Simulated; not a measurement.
## NiTe2 monolayer (1T): phonon inputs changed

Wanted: the effect of changed and faulty phonon settings on NiTe2 monolayer (1T).

Method: DFT PBEsol, scalar-relativistic, plane waves, PAW; PAW set soft_1.

### 1. Starting point

The cell holds 3 atoms: 1 Ni and 2 Te. Cell: a = 3.701 Å, b = 3.701 Å, c = 30.424 Å, α = 90.0°, β = 90.0°, γ = 120.0°. It derives from NiTe2. Vacuum lies along c.

### 2. Modes at Γ

The cell comes from relaxations at this level that are not shown. The zone centre comes first: it holds the modes that light can see, as far as symmetry allows. No field response is asked, since the mesh shows no gap.

The input, input.yaml:

```yaml
crystal:
  lattice:
    - [3.7012049514, 0.0, 0.0]
    - [-1.8506024757, 3.2053375125, 0.0]
    - [0.0, 0.0, 30.424]
  atoms:
    - { symbol: Ni, position: [0.0, 0.0, 0.328687878] }
    - { symbol: Te, position: [0.3333333333, 0.6666666667, 0.3735279717] }
    - { symbol: Te, position: [0.6666666667, 0.3333333333, 0.2838477843] }
  periodic: [true, true, false]
kpoints:
  mp_grid: { grid: [18, 18, 1] }
hamiltonian:
  xc: pbesol
  pseudopotentials: { kind: paw, paw: { folder: soft_1 }, xc_functional: pbe }
scf:
  occupations: { method: methfessel_paxton, width: 0.2 }
output:
  eigenvalues: true
phonons:
  method: dfpt
```

On the command line:

```console
$ dft run input.yaml --threads 8 --pin off --max-ram 16384MiB --backend cpu --events-out ev --progress --plain --runs-dir out
```

Numbers of over 12 decimals in the logs are rounded to 6 here.

The program printed:

```text
Warning: crystal.symmetry: narrowed to the stabiliser of the run's FFT grids — unitary ops 12 → 6. A phonons.method: dfpt run fills in the rows of the dynamical matrix that it does not solve by its symmetry operations, which is exact only for operations that map its FFT grids onto themselves: filled in by any other, the frequencies could depend on the order in which like atoms are typed, or, by more than the grids' own error, on where the crystal sits among the grids' points. Excluded: 6 operations. The run can therefore solve more perturbations, solve them on more k-points, or both, and cost more. [rest of the remark cut]
Engine: dft, aarch64-unknown-linux-gnu
Pseudopotentials: kind: paw
Pseudopotential: Ni, paw, valence charge 18, recommended cutoff 420 eV (normal), soft_1/Ni.paw
Pseudopotential: Te, paw, valence charge 16, recommended cutoff 420 eV (normal), soft_1/Te.paw
Functional definition: PBEsol
  exchange = pbesol_x
  correlation = pbesol_c
Crystal: 3 atoms, lattice volume = 360.939 Å³
Basis set: ecut = 420 eV, 7085 PW (Γ), exchange–correlation on 50×50×432 points (8 copies of the dense FFT grid, shifted against one another)
Bands: 30, of which v1, the nominal top of the filled ones, is band 25 counted from 1 (24 counted from 0)
Symmetry: 12 space group operations
k-points: 91 of 324 (irreducible under 2 space group operations, time reversal used)
Non-local potential: Ni, projectors of the file, l = 0: 3, l = 1: 2, l = 2: 3, l = 3: 1
Non-local potential: Te, projectors of the file, l = 0: 2, l = 1: 2, l = 2: 2, l = 3: 1
PAW form: soft (Blöchl's): semilocal exchange-correlation on the pseudo side does not see the compensation charge
PAW frozen core: Ni, regenerated for the run's functional, and the local potential with it (the file was generated under x = pbe(κ = 0.804, μ = 0.219515), c = pbe(β = 0.066725))
PAW frozen core: Te, regenerated for the run's functional, and the local potential with it (the file was generated under x = pbe(κ = 0.804, μ = 0.219515), c = pbe(β = 0.066725))
PAW one-centre angular grid: Ni, 590 points (default); XC on 64 Gauss nodes
PAW one-centre angular grid: Te, 590 points (default); XC on 64 Gauss nodes
Initial density: superposition of atomic densities (neutral atoms: chi_scale 0, normalization atom)
Initial wavefunctions: pseudopotential atomic-orbital guess
Functional: x = pbesol(κ = 0.804, μ = 0.123457), c = pbesol(β = 0.046)
SCF iter   1: F=—  HF=-19610.488636 eV  |F-HF|=—  |Δ(HF+E_count)|=         —  Δρ=5.68e-2  dr2=1.45e1  ethr=3.10e-3  ⟨swp⟩=15.5  Hψ=19847  notcnv=0
preconditioner: auto → LDOS  [metal: Δε(μ)=0.009 eV  Ē_g=8.884 eV  σ=0.200 eV  W_gap=0.04  n_scr=24 (ndim 8)  ℏωp=9.2 eV  f_vac=0.772  D(μ)=2.83/eV (n_scr^D=10)  β→1.0]
SCF iter   2: F=—  HF=-19609.325213 eV  |F-HF|=—  |Δ(HF+E_count)|=    1.16e0  S|Δr|=    0.00e0  Δρ=6.40e-2  dr2=9.14e0  ethr=3.10e-3  ⟨swp⟩=5.0  Hψ=8049  notcnv=0  defer=5
SCF iter   3: F=—  HF=-19608.546020 eV  |F-HF|=—  |Δ(HF+E_count)|=   7.79e-1  S|Δr|=    0.00e0  Δρ=5.60e-3  dr2=8.48e-2  ethr=3.10e-3  ⟨swp⟩=3.4  Hψ=7028  notcnv=0  defer=5
SCF iter   4: F=—  HF=-19608.571168 eV  |F-HF|=—  |Δ(HF+E_count)|=   2.51e-2  S|Δr|=    0.00e0  Δρ=3.73e-3  dr2=3.34e-2  ethr=1.70e-4  ⟨swp⟩=3.3  Hψ=6680  notcnv=0  defer=5
SCF iter   5: F=—  HF=-19608.576892 eV  |F-HF|=—  |Δ(HF+E_count)|=   5.72e-3  S|Δr|=    0.00e0  Δρ=2.04e-3  dr2=1.27e-2  ethr=6.68e-5  ⟨swp⟩=3.6  Hψ=5733  notcnv=0  defer=5
SCF iter   6: F=—  HF=-19608.579766 eV  |F-HF|=—  |Δ(HF+E_count)|=   2.87e-3  S|Δr|=    0.00e0  Δρ=3.45e-4  dr2=5.21e-4  ethr=2.54e-5  ⟨swp⟩=2.2  Hψ=3480  notcnv=0  defer=5
SCF iter   7: F=—  HF=-19608.579808 eV  |F-HF|=—  |Δ(HF+E_count)|=   4.23e-5  S|Δr|=    0.00e0  Δρ=2.47e-4  dr2=1.53e-4  ethr=1.04e-6  ⟨swp⟩=3.1  Hψ=5333  notcnv=0  defer=5
SCF iter   8: F=—  HF=-19608.579819 eV  |F-HF|=—  |Δ(HF+E_count)|=   1.10e-5  S|Δr|=    0.00e0  Δρ=4.93e-5  dr2=6.91e-6  ethr=3.06e-7  ⟨swp⟩=2.6  Hψ=3965  notcnv=0  defer=5
SCF iter   9: F=—  HF=-19608.579830 eV  |F-HF|=—  |Δ(HF+E_count)|=   1.04e-5  S|Δr|=    0.00e0  Δρ=2.68e-6  dr2=2.82e-8  ethr=1.38e-8  ⟨swp⟩=3.1  Hψ=4496  notcnv=0  defer=5
SCF iter  10: F=—  HF=-19608.579886 eV  |F-HF|=—  |Δ(HF+E_count)|=   5.62e-5  S|Δr|=    0.00e0  Δρ=4.17e-6  dr2=4.01e-8  ethr=5.64e-11  ⟨swp⟩=4.1  Hψ=7010  notcnv=0  defer=5
SCF iter  11: F=—  HF=-19608.579886 eV  |F-HF|=—  |Δ(HF+E_count)|=   9.92e-9  S|Δr|=    0.00e0  Δρ=1.06e-6  dr2=2.64e-9  ethr=5.64e-11  ⟨swp⟩=2.3  Hψ=3392  notcnv=0  defer=5
SCF iter  12: F=—  HF=-19608.579886 eV  |F-HF|=—  |Δ(HF+E_count)|=   4.49e-9  S|Δr|=    0.00e0  Δρ=1.33e-7  dr2=5.37e-11  ethr=5.28e-12  ⟨swp⟩=2.6  Hψ=4970  notcnv=0  defer=5
SCF iter  13: F=-19608.579886 eV  HF=-19608.579886 eV  |F-HF|=2.36e-10  |Δ(HF+E_count)|=  2.04e-10  S|Δr|=    0.00e0  Δρ=2.76e-8  dr2=1.89e-12  ethr=1.00e-12  ⟨swp⟩=18.1  Hψ=22882  notcnv=0
SCF 1 converged in 13 iterations: F = -19608.579886 eV  dr2 = 1.89e-12
  greatest PAW one-centre occupation: 1.001 electrons in one spin orbital (limit 2), on the Ni atom at site 0 (counted from 0), in its partial waves of l = 1
DFPT response loops at Γ: preconditioner auto → none (partly filled bands, converged f_vac=0.775); β = 0.50; Broyden in place of MSR1
SCF converged after 13 iterations
Stability not checked: this state was not tested for a lower state beside it, because cold or Methfessel-Paxton smearing, or corrected tetrahedra, fill the levels in a way that the test cannot read (fill_not_monotonic; see scf.lower_state_search)
Free energy (F): -19608.579886 eV
Harris-Foulkes:  -19608.579886 eV  (|F-HF|=2.36e-10)
Internal energy: -19608.579327 eV  (E = F + TS)
E sigma→0 (E₀):  -19608.579746 eV
Entropy (-TS):   -0.000559 eV (-0.186 meV/atom)
Fermi energy:    -4.508228 eV
--- Per-component energies (eV) ---
  E_band       = -1660.002392
  E_kinetic    = 688.086308
  E_local      = -125506.513973  (includes V_loc(G=0)·N_el)
  E_nonlocal   = 20.267329
  E_hartree    = 62438.343826
  E_xc         = -356.083050
  E_vxc        = -350.287025  (∫ρ·V_xc dr)
  E_paw        = -10808.608066  (= ΣΔE_a)
  E_vpaw       = -1388.243846  (= ΣTr[D̂ρ^β])
  E_aug_tail   = 0.001061  (compensation charges beyond the density's cutoff)
  E_ewald      = 53914.980327
  E_core_change = 0.946912  (= ΣΔE_core)
  E_smearing   = -0.000559  (= −TS)
  E_closure    = -0.000000  (closes the sum)
  Σ components = -19608.579886   (vs F -19608.579886, Δ=0.00e0)
--- Band table (eV; the first three rows and the last of 91) ---
  k-point 0: bands = [... 21 lower, -6.3745, -5.4216, -3.9153, -3.9153, -2.7047, -2.7047, -0.6476 (-0.6491°), -0.3658, ... 1 higher]
  k-point 1: bands = [... 21 lower, -6.3939, -5.3650, -4.1959, -4.0153, -2.9463, -2.7137, -0.5895 (-0.5911°), -0.3047, ... 1 higher]
  k-point 2: bands = [... 21 lower, -6.4594, -5.2259, -4.8129, -4.2790, -3.4891, -2.7469, -0.4383 (-0.4400°), -0.1798, ... 1 higher]
  k-point 90: bands = [... 21 lower, -6.9315, -6.7301, -6.4673, -5.8666, -4.5950, -3.6042, 0.1772, 0.6888, ... 1 higher]
  ° read free of the cell's end (the report's vacuum.weakly_bound_levels)
--- Phonons (Γ-DFPT): 6 representative perturbations + reference, on 91 of 324 k-points (Σ response iterations 30) ---
  ASR residual: 6.845e-5 → 0.000e0 eV/Å²; symmetrization residual: 9.143e-6 eV/Å²
  The last average, over the group as it would stand without the narrowing to the FFT grids, took up to 7.126e-6 eV/Å² of the zone centre's force constants
  ASR residual per site (eV/Å²): 6.84e-5 2.37e-5 3.30e-5
  Γ frequencies (cm⁻¹): 0.00 0.00 0.00 108.43 108.43 138.80 236.57 236.57 244.73
  non-analytic LO–TO correction: not included (Born effective charges unavailable; polar crystals: no LO–TO splitting at Γ)
```

Run time: 2 min. Hardware: 8 threads of Arm Neoverse V2, shared host; peak memory 3.2 GiB.

This run has no spin polarisation, although Ni can carry a moment.

Numbers from this step:

```yaml
gap_on_the_k_mesh: 0 eV
sum_rule_residual_before_enforcement: 6.84e-5 eV/Å²
point_group: -3m
area_per_atom: 3.955 Å²
highest_optical_mode_at_the_zone_centre_no_lo_to_term: 244.7 cm⁻¹
lowest_optical_zone_centre_mode: 108.4 cm⁻¹
```

Patterns of degenerate modes are one choice out of their space. Modes at Γ, with each element's share of the kinetic energy:

```tsv
mode	frequency (cm⁻¹)	symmetry	Ni %	Te %
1	0.0	acoustic	19	81
2	0.0	acoustic	19	81
3	0.0	acoustic	19	81
4	108.4	Eg	0	100
5	108.4	Eg	0	100
6	138.8	A1g	0	100
7	236.6	Eu	81	19
8	236.6	Eu	81	19
9	244.7	A2u	81	19
```

Displacements in mode 4 (108.4 cm⁻¹), the largest set to 1:
```
Ni1  0.00  0.00  0.00
Te2 -1.00 -0.24  0.00
Te3  1.00  0.24  0.00
```

Displacements in mode 9 (244.7 cm⁻¹), the largest set to 1:
```
Ni1  0.00  0.00  1.00
Te2  0.00  0.00 -0.23
Te3  0.00  0.00 -0.23
```

Before it was imposed, the acoustic sum rule was missed by 6.8e-5 eV/Å². Small misses are needed for a sound result but don't prove that mesh and cutoff are converged. The lowest optical mode is real, 108 cm⁻¹.

### 3. Response at finite wavevector

Stability and thermal properties need the whole zone. Linear response on a 4×4×1 q mesh gives force constants as far as a supercell of that size would.

input.yaml: that of step 2 with these lines changed.

```diff
@@ -11,3 +11,3 @@
 kpoints:
-  mp_grid: { grid: [18, 18, 1] }
+  mp_grid: { grid: [20, 20, 1] }
 hamiltonian:
@@ -21 +21,10 @@
   method: dfpt
+  qmesh: [4, 4, 1]
+  temperatures: { t_max: 1000, t_step: 50 }
+  qpath:
+    path:
+      - [0.0, 0.0, 0.0]
+      - [0.5, 0.0, 0.0]
+      - [0.33333333, 0.33333333, 0.0]
+      - [0.0, 0.0, 0.0]
+    npoints: 10
```

The program printed:

```text
[...]
Crystal: 3 atoms, lattice volume = 360.939 Å³
Basis set: ecut = 420 eV, 7085 PW (Γ), exchange–correlation on 50×50×432 points (8 copies of the dense FFT grid, shifted against one another)
Bands: 30, of which v1, the nominal top of the filled ones, is band 25 counted from 1 (24 counted from 0)
Symmetry: 12 space group operations
k-points: 44 of 400 (irreducible under 6 space group operations, time reversal used)
[...]
SCF iter   1: F=—  HF=-19610.490331 eV  |F-HF|=—  |Δ(HF+E_count)|=         —  Δρ=5.69e-2  dr2=1.46e1  ethr=3.10e-3  ⟨swp⟩=15.4  Hψ=9598  notcnv=0
[...]
SCF iter  13: F=-19608.578916 eV  HF=-19608.578916 eV  |F-HF|=7.28e-11  |Δ(HF+E_count)|=  2.40e-10  S|Δr|=    0.00e0  Δρ=4.49e-8  dr2=4.72e-12  ethr=1.00e-12  ⟨swp⟩=16.6  Hψ=11174  notcnv=0
SCF 1 converged in 13 iterations: F = -19608.578916 eV  dr2 = 4.72e-12
[...]
phonons: the bands overlap, so this run is a metal and interpolates without the dipole-dipole term. If the crystal is really an insulator or semiconductor, its LO-TO splitting is missing
NSCF: frozen V_eff on 44 k-points
[...]
DFPT response loops at q = (0, 0, 0) (fractional): preconditioner auto → none (partly filled bands, converged f_vac=0.775); β = 0.50; Broyden in place of MSR1
[...]
SCF converged after 13 iterations
[...]
Free energy (F): -19608.578916 eV
[...]
Internal energy: -19608.575417 eV  (E = F + TS)
E sigma→0 (E₀):  -19608.578041 eV
Entropy (-TS):   -0.003499 eV (-1.166 meV/atom)
Fermi energy:    -4.506094 eV
[...]
--- Band table (eV; the first three rows and the last of 44) ---
  k-point 0: bands = [... 21 lower, -6.3750, -5.4238, -3.9183, -3.9183, -2.7073, -2.7073, -0.6476 (-0.6490°), -0.3663, ... 1 higher]
  k-point 1: bands = [... 21 lower, -6.3906, -5.3776, -4.1491, -3.9999, -2.9065, -2.7145, -0.6001 (-0.6017°), -0.3149, ... 1 higher]
  k-point 2: bands = [... 21 lower, -6.4425, -5.2574, -4.6865, -4.2196, -3.3717, -2.7405, -0.4742 (-0.4759°), -0.2085, ... 1 higher]
  k-point 43: bands = [... 21 lower, -7.4905, -6.8559, -6.2897, -6.2392, -4.3432, -4.1238, -0.1251, 1.7021, ... 1 higher]
  ° read free of the cell's end (the report's vacuum.weakly_bound_levels)
--- Phonons (Γ-DFPT): 6 representative perturbations + reference (Σ response iterations 23) ---
  ASR residual: 8.454e-5 → 0.000e0 eV/Å²; symmetrization residual: 2.032e-5 eV/Å²
[...]
ASR residual per site (eV/Å²): 8.45e-5 3.02e-5 3.28e-5
  Γ frequencies (cm⁻¹): 0.00 0.00 0.00 106.18 106.18 132.19 235.98 235.98 244.21
--- Phonons (arbitrary-q DFPT): 4 irreducible q on the 4×4×1 mesh ---
  q = [0.0000, 0.0000, 0.0000] (star 1, of the zone-centre solve; hermiticity 3.88e-6, symmetrization 2.46e-11, taken by the last average 1.50e-7): -0.00 0.00 0.00 106.18 106.18 132.19 235.98 235.98 244.21
  q = [0.0000, 0.2500, 0.0000] (star 6, 9 solved perturbations on 210 of 400 k-point pairs; hermiticity 4.07e-6, symmetrization 8.97e-10, taken by the last average 6.54e-7): 27.05 44.99 68.76 101.09 107.84 135.85 235.49 237.13 239.26
[...]
q = [0.2500, 0.2500, 0.0000] (star 6, 6 solved perturbations in 1830 linear systems a pass and spin channel, the states on 400 of 400 k-point pairs; hermiticity 9.03e-6, symmetrization 4.40e-10, taken by the last average 1.05e-6): 48.30 74.95 85.58 91.46 109.02 127.79 234.27 235.08 242.40
  sum rule: each row above includes the acoustic sum rule's correction from the zone centre's row sums; it moved no ω² by more than (0.63 cm⁻¹)²
  mesh force constants: q→R imaginary residual 5.51e-18; ASR residual 8.454e-5 → 0.000e0 eV/Å²; symmetrization residual 3.553e-15 eV/Å²
  interpolated dispersion: 31 rows × 9 modes
  density of states and harmonic sums: on the 20×20×1 q-mesh, interpolated from the force constants of a 4×4×1 supercell (no non-analytic term)
  largest difference from the sums on the solved wave vectors: F 6.26e-2 eV, S 7.81e-5 and C_V 1.55e-5 eV/K
  zero-point energy: 0.075985 eV/cell   skipped modes (ω ≤ 0): 3   left out of the sums: 8.33e-4 of the cell's modes: C_V's classical limit lies that fraction below 3 k_B per atom; for a crystal, a wire or a layer, F and S can be off by more, and a phonons.interpolated_qmesh denser along its periods is the remedy for the sampling
```

Elapsed: 14 min, on 8 threads; peak memory 8.7 GiB; 1.9 h of CPU time.

Numbers from this step:

```
sum-rule residual before enforcement                       : 8.45e-5 eV/Å²
lowest frequency on the path                               : 0 cm⁻¹
highest frequency on the path or at a solved wavevector    : 246.6 cm⁻¹
mean frequency                                             : 136.3 cm⁻¹
highest optical mode at the zone centre (no LO-TO term)    : 244.2 cm⁻¹
lowest optical zone-centre mode                            : 106.2 cm⁻¹
lowest mode on the q mesh (acoustic modes at Γ apart)      : 27.05 cm⁻¹
zero-point energy per atom                                 : 25.33 meV
heat capacity at 300 K                                     : 23.81 J/(mol atoms K)
vibrational entropy at 300 K                               : 41.09 J/(mol atoms K)
edges of the widest gap between branches, on path and mesh : 136.6, 234.1 cm⁻¹
```

Frequencies (cm⁻¹) solved at each irreducible wavevector; negative means imaginary. Frequencies by wavevector, by row:

```tsv
q in reciprocal lattice units	star	mode 1	mode 2	mode 3	mode 4	mode 5	mode 6	mode 7	mode 8	mode 9
0 0 0	1	0	0	0	106.2	106.2	132.2	236	236	244.2
0 0.25 0	6	27.1	45	68.8	101.1	107.8	135.8	235.5	237.1	239.3
0 -0.5 0	3	56.9	61.1	97.9	101.8	110.7	126.6	235	238.3	246.6
0.25 0.25 0	6	48.3	75	85.6	91.5	109	127.8	234.3	235.1	242.4
```

Symmetry leaves 4 wavevectors to solve. The lowest mode among them, the acoustic zeros apart, lies at q = (0, 0.25, 0) and is real, 27.1 cm⁻¹.

### 4. Test: another q mesh

The change under test: another q mesh. The response couples k to k + q. Against the base run the input also has a 18×18×1 k mesh and a cap on SCF iterations.

This step: DFT PBEsol, scalar-relativistic, plane waves, PAW.

input.yaml: that of step 3 with these lines changed.

```diff
@@ -11,3 +11,3 @@
 kpoints:
-  mp_grid: { grid: [20, 20, 1] }
+  mp_grid: { grid: [18, 18, 1] }
 hamiltonian:
@@ -17,2 +17,3 @@
   occupations: { method: methfessel_paxton, width: 0.2 }
+  max_iter: 90
 output:
@@ -21,3 +22,3 @@
   method: dfpt
-  qmesh: [4, 4, 1]
+  qmesh: [5, 5, 3]
   temperatures: { t_max: 1000, t_step: 50 }
```

The program printed:

```text
Error: invalid value for `phonons.qmesh`: entry 3 is 3, along the vector that a slab does not repeat; type 1
```

Wall time 0.1 s (8 threads); peak memory 0.1 GiB.

The program refused the input before any cycle.

The program's message: “Error: invalid value for `phonons.qmesh`: entry 3 is 3, along the vector that a slab does not repeat; type 1”

The fault put into the input: a q mesh that the k mesh doesn't hold.

[end of part 1 of 2]

[Logs are printed without paths, hosts, clocks, repeated set-up lines and the standing remarks that a program may print on its own settings, such as how far it seeks lower states.]

[Hosts, paths, dates, database ids (printed as entryN), source tags and the programs' standing remarks are cut or masked in the printed files.]
